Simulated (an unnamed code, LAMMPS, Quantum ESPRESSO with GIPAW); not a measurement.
# Reading the 31P spectrum of a model phosphosilicate glass

The model is a phosphosilicate glass of 29 atoms, P2Si4Ca2Na4O17, relaxed by DFT. Its 31P parameters were calculated by GIPAW (PBE, shifts against 85 % H3PO4).

Simulated spectrum: 31P MAS at 10 kHz, 9.4 T (162.2 MHz), lines broadened by 4 ppm; rigid lattice, with dipolar and J couplings left out.

δ (ppm), intensity and a bar:
```
    126.1       0.00 
    117.5       0.00 
    109.0       0.00 
    100.4       0.01 
     91.9       0.00 
     83.3       0.00 
     74.8       0.00 
     66.2       0.00 
     57.7       0.05 #
     57.0       0.05 ##
     49.1       0.00 
     40.6       0.08 ##
     38.5       0.16 #####
     32.1       0.00 
     23.5       0.00 
     15.0       0.00 
      6.4       0.01 
     -2.1       0.36 ###########
     -5.0       1.00 ##############################
    -10.7       0.03 #
    -19.2       0.09 ###
    -22.8       0.81 ########################
    -27.8       0.05 #
    -36.3       0.00 
    -44.9       0.00 
    -53.4       0.00 
    -61.9       0.00 
    -66.2       0.06 ##
    -70.5       0.01 
    -79.0       0.00 
    -84.7       0.11 ###
    -87.6       0.03 #
    -96.1       0.00 
   -104.7       0.00 
   -113.2       0.00 
   -121.8       0.00 
   -130.3       0.00 
   -138.9       0.00 
   -147.4       0.03 #
   -156.0       0.00 
   -164.5       0.00 
   -172.3       0.00
```

Well-separated maxima, weaker and overlapping ones left out (ppm: height): 57.0: 0.05, 38.5: 0.16, -5.0: 1.00, -22.8: 0.81, -66.2: 0.06, -84.7: 0.11. Spinning sidebands lie 62 ppm apart.

| line | δ_iso (ppm) | span on the shift scale (ppm) |
| --- | --- | --- |
| 1 | -4.7 | 91.4 |
| 2 | -23.1 | 150.3 |

**Question.** What surrounds the P atoms behind each line?

In the model: Q1: line 1; Q2: line 2. The classes stand apart in shift.

| atom | surroundings | further | mean bond (Å) | bridge angle (°) | δ_iso (ppm) |
| --- | --- | --- | --- | --- | --- |
| P2 | Q1 | next 1 Si | 1.555 | 172 | -4.7 |
| P1 | Q2 | next 2 Si | 1.557 | 149 | -23.1 |

The mean 31P shift falls with the number of bridging anions, by 18 ppm per bridge from Q1 to Q2, the order on which Qn assignments rest, though with so few atoms angles weigh in as well. A cell this small, quenched at 10 K/ps, samples local units but gives no reliable shares of them. The k mesh (2×2×2, shifted) is coarse and was not converged for this cell. The reference line of 31P has a scatter of 0.93 ppm.

Wall times in the study that this comes from, which may hold more runs than are used here (PBE, Na4Ca2Si4P2O17, 29 atoms, k-mesh 2×2×2, cutoff 70 Ry), all on 4 MPI ranks of Intel Xeon 6975P-C (Granite Rapids), shared host:

| program | run | wall time |
| --- | --- | --- |
| Quantum ESPRESSO's pw.x | SCF | 4.3 min |
| Quantum ESPRESSO's gipaw.x | NMR shieldings | 43 min |

Each time is that of one step. Some steps read the files of earlier runs, which need not all be listed here.

[Logs are printed without paths, hosts, clocks, repeated set-up lines and the standing remarks that a program may print on its own settings, such as how far it seeks lower states.]

[Hosts, paths, dates, database ids (printed as entryN), source tags and the programs' standing remarks are cut or masked in the printed files.]

[Where a shifted k mesh is named, it is that of the shielding runs; field gradients and relaxations by the unnamed code can have run on the unshifted mesh.]

[This study's Quantum ESPRESSO runs used a patched development version (8.0dev).]
